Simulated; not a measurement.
```cif
data_hc2f
_symmetry_space_group_name_H-M 'P 1'
_symmetry_Int_Tables_number 1
_cell_length_a 2.5304
_cell_length_b 2.5304
_cell_length_c 46.3755
_cell_angle_alpha 90.000
_cell_angle_beta 90.000
_cell_angle_gamma 120.000
_cell_volume 257.15
loop_
_atom_site_label
_atom_site_type_symbol
_atom_site_fract_x
_atom_site_fract_y
_atom_site_fract_z
_atom_site_occupancy
F1 F 0.66667 0.33333 0.41293 1
C2 C 0.66667 0.33333 0.44211 1
C3 C 0.33333 0.66667 0.45275 1
F4 F 0.33333 0.66667 0.48196 1
H5 H 0.66667 0.33333 0.52934 1
C6 C 0.66667 0.33333 0.55338 1
C7 C 0.00000 0.00000 0.56302 1
H8 H 0.00000 0.00000 0.58707 1
_calc_subject 'The stack of F-CC-F chair under H-CC-H chair, upper layer turned by 180° under a gate'
_calc_method 'plane-wave DFT, LDA, built-in PAW (and 1 further level or step)'
_calc_program 'unnamed code'
_calc_settings_of_one_run 'cutoff 420 eV, 48×48×1 k-mesh, Fermi-Dirac occupations, smearing width 0.05 eV, 2 layers, stack of F-CC-F chair under H-CC-H chair, upper layer turned by 180°, gates one, above, added electrons 0, distance from the layer to a gate 4 Å'
_calc_cost '12 runs, 11 min in all on 4 threads of Arm Neoverse V2, shared host (the runs of this entry)'
_calc_notes 'The program’s warnings: xc potential rough in thin density.'
_calc_gap_with_uncharged_gates '0.264 eV'
_calc_gate_voltage_at_10x1e13_holes_per_cm2 '-7.31 V'
_calc_gate_voltage_at_10x1e13_electrons_per_cm2 '+9.00 V'
_calc_total_capacitance_near_6p5x1e13_holes_per_cm2 '2.22 µF/cm²'
```

[Logs are printed without paths, hosts, clocks, repeated set-up lines and the standing remarks that a program may print on its own settings, such as how far it seeks lower states.]

[Hosts, paths, dates, database ids (printed as entryN), source tags and the programs' standing remarks are cut or masked in the printed files.]

[Maps of the electrostatic potential energy from the program leave out the sawtooth potential of an applied field or a dipole correction, so their vacuum need not be flat; planar profiles and work functions include it.]
